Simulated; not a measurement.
# Electroresistance of Pt/BeO/Rh, part 4 of 6

Both polarities of the barrier in Pt/BeO/Rh, relaxed and compared. The lower electrode is Pt fcc(111), the upper one Rh fcc(111); the barrier is BeO wurtzite(0001) (whole bilayers). In the first transport cell, after relaxation, the nearest pair of electrode and barrier is Pt–O at 2.21 Å, along the normal, at the lower face and Rh–Be at 2.49 Å, along the normal, at the upper one. All share a net of side 2.807 Å, which strains the lower electrode by +0.0 %, the upper one by +3.6 % and the barrier by +3.6 %, against typed lattice constants near PBE's. The first steps treat the bulk electrodes alone.

PBE DFT, plane waves, PAW files (the session's first sound run).

So far. Step 4 (Relaxation, polarity O face on the lower electrode): The largest force component on a free atom ends at 0.032 eV/Å. The work functions of the outer faces are 5.72 and 5.09 eV. Step 5 (T(E) of the junction, polarity O face on the lower …): At the Fermi level the transmission is 3.0e-4, as a zone mean for one spin on this coarse mesh. At the Fermi level the layers of this cell's barrier hold from 1.3e-4 to 0.070 states an eV and atom.

## Step 6: Conductance, polarity O face on the lower electrode, gap between the electrodes 11.64 Å

Level of this step: PBE DFT, plane waves, PAW files; ballistic transmission by layer matching between semi-infinite leads.

The conductance needs T(E) within ten thermal energies of the Fermi level, on steps under 1.5 kT, and a finer mesh (36×36), since the current can rest on few wavevectors.

input.yaml

```yaml
crystal:
  lattice:
    - [2.807, 0.0, 0.0]
    - [-1.4035, 2.4309333084, 0.0]
    - [0.0, 0.0, 56.8796858633]
  atoms:
    - { symbol: Pt, position: [0.66666667, 0.33333333, 0.1230667838] }
    - { symbol: Pt, position: [0.0, 0.0, 0.1634034628] }
    - { symbol: Pt, position: [0.33333333, 0.66666667, 0.2037401419] }
    - { symbol: Pt, position: [0.66666667, 0.33333333, 0.244076821] }
    - { symbol: Pt, position: [0.0, 0.0, 0.2844135] }
    - { symbol: Pt, position: [0.33333333, 0.66666667, 0.3247501791] }
    - { symbol: Pt, position: [0.66666667, 0.33333333, 0.3650868582] }
    - { symbol: Pt, position: [0.0, 0.0, 0.4054918685] }
    - { symbol: O, position: [0.0, 0.0, 0.4443593928] }
    - { symbol: Be, position: [0.33333333, 0.66666667, 0.4518846841] }
    - { symbol: O, position: [0.33333333, 0.66666667, 0.4817934027] }
    - { symbol: Be, position: [0.0, 0.0, 0.4901998713] }
    - { symbol: O, position: [0.0, 0.0, 0.5199256324] }
    - { symbol: Be, position: [0.33333333, 0.66666667, 0.5283383547] }
    - { symbol: O, position: [0.33333333, 0.66666667, 0.5581808014] }
    - { symbol: Be, position: [0.0, 0.0, 0.5664208579] }
    - { symbol: Rh, position: [0.0, 0.0, 0.6101338262] }
    - { symbol: Rh, position: [0.33333333, 0.66666667, 0.6479411192] }
    - { symbol: Rh, position: [0.66666667, 0.33333333, 0.6861064687] }
    - { symbol: Rh, position: [0.0, 0.0, 0.7242718182] }
    - { symbol: Rh, position: [0.33333333, 0.66666667, 0.7624371677] }
    - { symbol: Rh, position: [0.66666667, 0.33333333, 0.8006025172] }
    - { symbol: Rh, position: [0.0, 0.0, 0.8387678667] }
    - { symbol: Rh, position: [0.33333333, 0.66666667, 0.8769332162] }
kpoints:
  mp_grid: { grid: [12, 12, 1] }
scf:
  occupations: { method: fermi_dirac, width: 0.1 }
  max_iter: 150
hamiltonian:
  xc: pbe
output:
  transmission:
    kmesh: [36, 36]
    e_range: [-0.26, 0.27]
    de: 0.0375
    leads: [[3, 4], [20, 21]]
```

Command:

```console
$ dft run input.yaml --threads 4 --pin off --max-ram 12288MiB --backend cpu --events-out ev --progress --plain --runs-dir out
```

Numbers of over 12 decimals in the logs are rounded to 6 here.

The log of the run:

```text
[...]
Crystal: 24 atoms, lattice volume = 388.126 Å³
Basis set: ecut = 420 eV, 7667 PW (Γ)
Bands: 188, of which v1, the nominal top of the filled ones, is band 156 counted from 1 (155 counted from 0)
Symmetry: 6 space group operations
[...]
k-points: 19 of 144 (time reversal used)
[...]
SCF iter   1: F=—  HF=-154058.306055 eV  |F-HF|=—  |Δ(HF+E_count)|=         —  Δρ=5.70e-2  dr2=2.44e3  ethr=1.77e-3  ⟨swp⟩=6.9  Hψ=14226  notcnv=0  defer=121
[...]
SCF iter  12: F=-154056.093426 eV  HF=-154056.093426 eV  |F-HF|=1.32e-8  |Δ(HF+E_count)|=  6.98e-10  Δρ=1.14e-6  dr2=1.47e-8  ethr=3.21e-11  ⟨swp⟩=11.5  Hψ=11034  notcnv=0
SCF 1 converged in 12 iterations: F = -154056.093426 eV  dr2 = 1.47e-8
[...]
transmission: 635 of 6350 steps passed
transmission: 1270 of 6350 steps passed
[...]
transmission: 6350 of 6350 steps passed
SCF converged after 12 iterations
Free energy (F): -154056.093426 eV
[...]
Internal energy: -154055.190550 eV  (E = F + TS)
E sigma→0 (E₀):  -154055.641988 eV
Entropy (-TS):   -0.902877 eV (-37.620 meV/atom)
Fermi energy:    13.435279 eV
[...]
--- Band table (eV; the first three rows and the last of 19) ---
  k-point 0: bands = [... 152 lower, 12.4498, 12.4526, 12.4526, 12.5824, 12.5824, 12.6574, 12.6574, 12.8528, ... 28 higher]
  k-point 1: bands = [... 152 lower, 12.4547, 12.4577, 12.4659, 12.5133, 12.6405, 12.6681, 12.7336, 12.7874, ... 28 higher]
  k-point 2: bands = [... 152 lower, 12.2154, 12.3308, 12.4008, 12.4962, 12.5531, 12.5774, 12.6989, 12.8874, ... 28 higher]
  k-point 18: bands = [... 152 lower, 13.3788, 13.5101, 13.5661, 13.5817, 13.6369, 13.7835, 13.7973, 13.8276, ... 28 higher]
--- Transmission ---
  basis      : 61 plane waves across, 50 finite elements along
  points     : 127, standing for a mesh of 36 x 36
  filling    : by the input's occupations and mesh, since the crystals that have channels conduct as metals do. If one of these is a semiconductor, that mesh has misplaced its level
[...]
filled         : 24.4 meV over the level at which it is neutral
    channels       : 1.777006e0 a spin
    conductance    : 1.9474e15 S/m² at 300 K; may be off by some 0.0 % by where its bands' edges are placed, 2.3 % from the k-mesh, 4.1 % from the distance to neutral
    slowest decay  : 0.0809 /Å at (0.3611, 0.2778)
[...]
filled         : 19.1 meV under the level at which it is neutral
    channels       : 1.805556e0 a spin
[...]
junction   : crystal 0 to crystal 1, 15.73 to 41.58 Å
    transmission   : 2.459814e-4 a spin
    conductance    : 2.8849e11 S/m² at 300 K (2.7483e11 on every other point, 2.8939e11 on every other energy)
    error estimate : 0.3 % from the energy spacing and 13.9 % from band edges of the leads and from resonances (wavevectors taken as independent; lower de), 19.5 % from the k-mesh, 42.2 % from the steps of its leads' Hamiltonians or their offsets (lay more layers), 2.3 % from the distance to neutral
    resistance     : 3.4658e0 Ω µm² beyond half of each lead's own
```

Elapsed: 7.7 min, on 4 threads of Intel Xeon Platinum 8259CL at 2.50GHz (Skylake/Cascade Lake), shared host; peak memory 2.2 GiB.

Numbers from this step:

| Item | Value |
| --- | --- |
| transmission at the Fermi level (a spin, zone mean) | 2.46e-4 |
| channels of the lower lead | 1.777 |
| channels of the upper lead | 1.806 |
| ballistic conductance of the lower lead | 1.95e15 S/m² |
| ballistic conductance of the upper lead | 2.07e15 S/m² |
| junction conductance | 2.88e11 S/m² |
| error estimates by source, in the log's order | 0.3, 13.9, 19.5, 42.2, 2.3 % |
| resistance-area product beyond the leads | 3.466 Ω um² |

One spin. The transmission, zone mean by energy, zero at the Fermi level:

```csv
energy (eV),"transmission, zone mean"
-0.260,3.8e-4
-0.223,3.0e-4
-0.185,2.6e-4
-0.147,2.4e-4
-0.110,2.3e-4
-0.072,2.1e-4
-0.035,2.8e-4
0.003,2.5e-4
0.040,2.8e-4
0.077,2.3e-4
0.115,1.9e-4
0.152,2.4e-4
0.190,1.7e-4
0.228,1.5e-4
0.265,1.6e-4
```

One spin. The open channels, zone mean by energy, zero at the Fermi level:

```csv
energy (eV),lower lead,upper lead
-0.260,2.00,1.71
-0.223,2.00,1.73
-0.185,2.06,1.78
-0.147,1.99,1.76
-0.110,1.91,1.76
-0.072,1.88,1.76
-0.035,1.82,1.83
0.003,1.78,1.81
0.040,1.55,1.81
0.077,1.44,1.88
0.115,1.31,1.97
0.152,1.19,2.00
0.190,1.15,2.06
0.228,1.04,2.08
0.265,0.993,2.12
```

Transmission over k1 and k2. At 0.0025 eV from the Fermi level.

Ten even steps from '_' (0.00 × 1e-3) to '@' (7.44 × 1e-3), each cell a mean:
```
________________________________________________________________________
______..____________________________..__________________________________
________________________________________________________________________
________________________________________________________________________
________________________________________________________________________
________________________________________________________________________
________________________________________________________________________
________________________________________________________________________
______________________________........__________________________________
____________________________....@@++%%::..______________________________
______..______________________..@@==..++##..______________________..____
________________________________..++##++@@....__________________________
__________________________________..--::--....__________________________
________________________________________________________________________
________________________________________________________________________
________________________________________________________________________
________________________________________________________________________
________________________________________________________________________
________________________________________________________________________
________________________________________________________________________
________________________________________________________________________
________________________________________________________________________
```
Columns: k1 (b1) from -0.5 to 0.472; rows upwards: k2 (b2) from -0.5 to 0.472.

G = 2.9e11 S/m² (1/G = 3.47 Ω µm²). The largest error estimate is 42 %, from the leads' potential steps. In the worse lead the potential repeats within 15 meV, which the program lets pass, though it still puts 42 % of error on the junction's conductance through them. By hand, Landauer's formula with T at one energy: G = (e²/h) ΣT / A = 3.874e-5 S × 4.9e-4 / 6.824 Å² = 2.8e11 S/m², with T summed over both spins. The printed value averages T over the Fermi window and is 1.0 times this.

## Step 7: Relaxation, polarity Be face on the lower electrode

This step: PBE DFT, plane waves, PAW files.

System of this step: Pt/BeO/Rh. The cell holds 16 atoms: 4 Pt, 4 Be, 4 O and 4 Rh. Its edges and angles: a = 2.807 Å, b = 2.807 Å, c = 40.803 Å, α = 90.0°, β = 90.0°, γ = 120.0°. Vacuum lies along c.

The new interface needs a relaxation of its own, since bond lengths at the faces set the dipole and the overlap. A short slab in vacuum serves: only the barrier and the layers next to it are taken over, and later cells can add or drop layers in the barrier's middle. The dipole correction removes the field that unlike faces would set up across the vacuum.

input.yaml

```yaml
crystal:
  lattice:
    - [2.807, 0.0, 0.0]
    - [-1.4035, 2.4309333084, 0.0]
    - [0.0, 0.0, 40.8032636478]
  atoms:
    - { symbol: Pt, position: [0.0, 0.0, 0.196062748] }
    - { symbol: Pt, position: [0.33333333, 0.66666667, 0.2522396964] }
    - { symbol: Pt, position: [0.66666667, 0.33333333, 0.3084166448] }
    - { symbol: Pt, position: [0.0, 0.0, 0.3645935931] }
    - { symbol: Be, position: [0.0, 0.0, 0.4226771822] }
    - { symbol: O, position: [0.33333333, 0.66666667, 0.4356085019] }
    - { symbol: Be, position: [0.33333333, 0.66666667, 0.4752435222] }
    - { symbol: O, position: [0.0, 0.0, 0.4881748418] }
    - { symbol: Be, position: [0.0, 0.0, 0.5278098622] }
    - { symbol: O, position: [0.33333333, 0.66666667, 0.5407411818] }
    - { symbol: Be, position: [0.33333333, 0.66666667, 0.5803762021] }
    - { symbol: O, position: [0.0, 0.0, 0.5933075218] }
    - { symbol: Rh, position: [0.0, 0.0, 0.6455092284] }
    - { symbol: Rh, position: [0.33333333, 0.66666667, 0.6983185696] }
    - { symbol: Rh, position: [0.66666667, 0.33333333, 0.7511279108] }
    - { symbol: Rh, position: [0.0, 0.0, 0.803937252] }
kpoints:
  mp_grid: { grid: [12, 12, 1] }
scf:
  occupations: { method: fermi_dirac, width: 0.1 }
  max_iter: 150
hamiltonian:
  xc: pbe
efield:
  axis: 3
  dipole_correction: true
relax:
  f_tol: 0.04
  max_steps: 90
output:
  forces: true
```

The log of the run:

```text
[...]
Crystal: 16 atoms, lattice volume = 278.426 Å³
Basis set: ecut = 420 eV, 5489 PW (Γ), exchange–correlation on 40×40×576 points (8 copies of the dense FFT grid, shifted against one another)
Bands: 104, of which v1, the nominal top of the filled ones, is band 86 counted from 1 (85 counted from 0)
Symmetry: 6 space group operations
[...]
k-points: 19 of 144 (time reversal used)
[...]
SCF iter   1: F=—  HF=-78353.320071 eV  |F-HF|=—  |Δ(HF+E_count)|=         —  Δρ=2.58e-2  dr2=7.74e1  ethr=1.77e-3  p=-0.006 e·Å  D=-4.09e-3 V/Å  ΔV_dip=0.17 eV  dr2_dipole=1.04e2  V_vac-E_F(+/−)=5.28/5.11 eV  ⟨swp⟩=7.6  Hψ=8808  notcnv=0  defer=48
[...]
SCF iter   7: F=-78353.041184 eV  HF=-78353.041183 eV  |F-HF|=1.14e-6  |Δ(HF+E_count)|=   3.13e-6  Δρ=5.74e-5  dr2=1.32e-5  ethr=2.33e-8  p=0.022 e·Å  D=1.43e-2 V/Å  ΔV_dip=-0.58 eV  dr2_dipole=3.89e-7  V_vac-E_F(+/−)=5.07/5.65 eV  ⟨swp⟩=4.3  Hψ=8307  notcnv=0
SCF 1 converged in 7 iterations: F = -78353.041184 eV  dr2 = 1.32e-5
[...]
relax step   1: F+E_penalty+E_count = -78353.04118443 eV  Δ(F+E_penalty+E_count) = +0.000e0 eV  max|allowed force component| = 1.066e0 eV/Å  Δτ_max = 0.0000 Å  (7 SCF iters, dr2 threshold 4.00e-5 eV, accepted)
[...]
SCF iter   8: F=-78353.085637 eV  HF=-78353.085645 eV  |F-HF|=8.03e-6  |Δ(HF+E_count)|=   1.71e-6  Δρ=2.52e-5  dr2=8.62e-6  ethr=4.13e-8  p=0.023 e·Å  D=1.49e-2 V/Å  ΔV_dip=-0.61 eV  dr2_dipole=8.64e-7  V_vac-E_F(+/−)=5.05/5.66 eV  ⟨swp⟩=3.9  Hψ=5660  notcnv=0
SCF 2 converged in 8 iterations: F = -78353.085637 eV  dr2 = 8.62e-6
relax step   2: F+E_penalty+E_count = -78353.08563655 eV  Δ(F+E_penalty+E_count) = -4.445e-2 eV  max|allowed force component| = 5.441e-1 eV/Å  Δτ_max = 0.1159 Å  (8 SCF iters, dr2 threshold 7.11e-5 eV, accepted)
[...]
SCF iter   7: F=-78353.119644 eV  HF=-78353.119659 eV  |F-HF|=1.51e-5  |Δ(HF+E_count)|=   1.95e-6  Δρ=3.15e-5  dr2=1.48e-5  ethr=1.08e-8  p=0.023 e·Å  D=1.47e-2 V/Å  ΔV_dip=-0.60 eV  dr2_dipole=1.37e-6  V_vac-E_F(+/−)=5.06/5.66 eV  ⟨swp⟩=4.1  Hψ=6322  notcnv=0
SCF 3 converged in 7 iterations: F = -78353.119644 eV  dr2 = 1.48e-5
relax step   3: F+E_penalty+E_count = -78353.11964352 eV  Δ(F+E_penalty+E_count) = -3.401e-2 eV  max|allowed force component| = 2.804e-1 eV/Å  Δτ_max = 0.0415 Å  (7 SCF iters, dr2 threshold 1.85e-5 eV, accepted)
[...]
relax step   4: F+E_penalty+E_count = -78353.13023405 eV  Δ(F+E_penalty+E_count) = -1.059e-2 eV  max|allowed force component| = 1.307e-1 eV/Å  Δτ_max = 0.0161 Å  (5 SCF iters, dr2 threshold 2.05e-5 eV, accepted)
[...]
relax step   5: F+E_penalty+E_count = -78353.13038043 eV  Δ(F+E_penalty+E_count) = -1.464e-4 eV  max|allowed force component| = 2.860e-1 eV/Å  Δτ_max = 0.0215 Å  (7 SCF iters, dr2 threshold 3.71e-6 eV, accepted)
[...]
relax step   6: F+E_penalty+E_count = -78353.13320277 eV  Δ(F+E_penalty+E_count) = -2.822e-3 eV  max|allowed force component| = 2.376e-2 eV/Å  Δτ_max = 0.0153 Å  (5 SCF iters, dr2 threshold 1.78e-5 eV, accepted)
[...]
SCF iter   4: F=-78353.133205 eV  HF=-78353.133205 eV  |F-HF|=7.71e-10  |Δ(HF+E_count)|=   1.89e-8  Δρ=1.87e-6  dr2=2.08e-8  ethr=5.81e-11  p=0.023 e·Å  D=1.46e-2 V/Å  ΔV_dip=-0.60 eV  dr2_dipole=5.02e-10  V_vac-E_F(+/−)=5.06/5.65 eV  ⟨swp⟩=5.1  Hψ=7170  notcnv=0
SCF 7 converged in 4 iterations: F = -78353.133205 eV  dr2 = 2.08e-8
relax step   7: F+E_penalty+E_count = -78353.13320524 eV  Δ(F+E_penalty+E_count) = -2.464e-6 eV  max|allowed force component| = 2.311e-2 eV/Å  Δτ_max = 0.0000 Å  (4 SCF iters, accepted)
SCF converged after 4 iterations
Free energy (F): -78353.133205 eV
[...]
Internal energy: -78352.696208 eV  (E = F + TS)
E sigma→0 (E₀):  -78352.914706 eV
Entropy (-TS):   -0.436998 eV (-27.312 meV/atom)
Fermi energy:    9.120474 eV
Dipole field:    D = 0.014615 V/Å  (p = 0.022488 e·Å, saw-weighted, corrected)
Work function:   Φ+ = 5.0570 eV   Φ− = 5.6534 eV
[...]
--- Forces (eV/Å), atoms counted from 1 ---
  atom   1  Pt     0.00000000     0.00000000     0.00125606
  atom   2  Pt     0.00000000     0.00000000    -0.00142149
  atom   3  Pt    -0.00000000     0.00000000     0.00239854
  atom   4  Pt     0.00000000    -0.00000000     0.00142925
  atom   5  Be     0.00000000    -0.00000000    -0.01063789
  atom   6  O      0.00000000    -0.00000000     0.01132945
  atom   7  Be     0.00000000     0.00000000    -0.00910171
  atom   8  O      0.00000000     0.00000000     0.01340677
  atom   9  Be     0.00000000     0.00000000    -0.00677259
  atom  10  O      0.00000000    -0.00000000    -0.00534931
  atom  11  Be     0.00000000     0.00000000     0.02048153
  atom  12  O     -0.00000000     0.00000000    -0.02311379
  atom  13  Rh    -0.00000000     0.00000000     0.00282422
  atom  14  Rh     0.00000000    -0.00000000     0.00308892
  atom  15  Rh     0.00000000     0.00000000     0.00053616
  atom  16  Rh    -0.00000000     0.00000000    -0.00037264
  max |Σ_I F_I| component: 1.85e-5 eV/Å
--- Relaxed structure (7 steps of the walk, 7 accepted, 0 SCFs on fresh bases) ---
  F+E_penalty+E_count = -78353.13320524 eV   max|allowed force component| = 2.311e-2 eV/Å
  atoms:
    - { symbol: Pt, position: [2.518353412873248e-17, -6.013708053499516e-17, 0.193672] }
    - { symbol: Pt, position: [0.333333, 0.666667, 0.250141] }
    - { symbol: Pt, position: [0.666667, 0.333333, 0.306259] }
    - { symbol: Pt, position: [2.7071535096513363e-17, -6.013708053499516e-17, 0.363958] }
    - { symbol: Be, position: [2.837569730171229e-17, -6.013708053499516e-17, 0.423254] }
    - { symbol: O, position: [0.333333, 0.666667, 0.435114] }
    - { symbol: Be, position: [0.333333, 0.666667, 0.476395] }
    - { symbol: O, position: [2.8010202289343525e-17, -6.013708053499516e-17, 0.488412] }
    - { symbol: Be, position: [2.966612557189134e-17, -6.013708053499516e-17, 0.529586] }
    - { symbol: O, position: [0.333333, 0.666667, 0.541620] }
    - { symbol: Be, position: [0.333333, 0.666667, 0.583059] }
    - { symbol: O, position: [2.8510128582194607e-17, -6.013708053499516e-17, 0.594009] }
    - { symbol: Rh, position: [2.8537632507240934e-17, -6.013708053499516e-17, 0.646236] }
    - { symbol: Rh, position: [0.333333, 0.666667, 0.698145] }
    - { symbol: Rh, position: [0.666667, 0.333333, 0.751214] }
    - { symbol: Rh, position: [2.6824143536669242e-17, -6.013708053499516e-17, 0.803072] }
```

The job ended after 90 s (4 threads; peak memory 1.2 GiB; 5.7 min of CPU time).

The steps of the relaxation:

```csv
step,energy less that of the first step (eV),largest force component (eV/Å)
1,0.0000,1.0665
2,-0.0445,0.5441
3,-0.0785,0.2804
4,-0.0890,0.1307
5,-0.0892,0.2860
6,-0.0920,0.0238
7,-0.0920,0.0231
```

Forces are held to the 6 operations that the run works with; a distortion that breaks them can't arise in this run.

The atoms that moved most (Å):

```csv
atom,dx,dy,dz,length
Be11,0.000,0.000,0.109,0.109
Pt1,0.000,0.000,-0.098,0.098
Pt3,0.000,0.000,-0.088,0.088
Pt2,0.000,0.000,-0.086,0.086
Be9,0.000,0.000,0.072,0.072
Be7,0.000,0.000,0.047,0.047
O10,0.000,0.000,0.036,0.036
Rh16,0.000,0.000,-0.035,0.035
```

Final coordinates:

```cif
data_structure
_symmetry_space_group_name_H-M 'P 1'
_symmetry_Int_Tables_number 1
_cell_length_a 2.8070
_cell_length_b 2.8070
_cell_length_c 40.8033
_cell_angle_alpha 90.000
_cell_angle_beta 90.000
_cell_angle_gamma 120.000
_cell_volume 278.43
loop_
_atom_site_label
_atom_site_type_symbol
_atom_site_fract_x
_atom_site_fract_y
_atom_site_fract_z
_atom_site_occupancy
Pt1 Pt 0.00000 0.00000 0.19367 1
Pt2 Pt 0.33333 0.66667 0.25014 1
Pt3 Pt 0.66667 0.33333 0.30626 1
Pt4 Pt 0.00000 0.00000 0.36396 1
Be5 Be 0.00000 0.00000 0.42325 1
O6 O 0.33333 0.66667 0.43511 1
Be7 Be 0.33333 0.66667 0.47639 1
O8 O 0.00000 0.00000 0.48841 1
Be9 Be 0.00000 0.00000 0.52959 1
O10 O 0.33333 0.66667 0.54162 1
Be11 Be 0.33333 0.66667 0.58306 1
O12 O 0.00000 0.00000 0.59401 1
Rh13 Rh 0.00000 0.00000 0.64624 1
Rh14 Rh 0.33333 0.66667 0.69815 1
Rh15 Rh 0.66667 0.33333 0.75121 1
Rh16 Rh 0.00000 0.00000 0.80307 1
```

This step gave:

| Item | Value |
| --- | --- |
| free energy | -78353.1332 eV |
| Fermi energy | 9.120 eV |
| work function, upper face | 5.057 eV |
| work function, lower face | 5.653 eV |
| dipole moment | 0.02249 e·Å |
| dipole field | 0.01462 V/Å |

The largest force component on a free atom ends at 0.023 eV/Å. The work functions of the outer faces are 5.65 and 5.06 eV.

[end of part 4 of 6]

[Logs are printed without paths, hosts, clocks, repeated set-up lines and the standing remarks that a program may print on its own settings, such as how far it seeks lower states.]

[Hosts, paths, dates, database ids (printed as entryN), source tags and the programs' standing remarks are cut or masked in the printed files.]
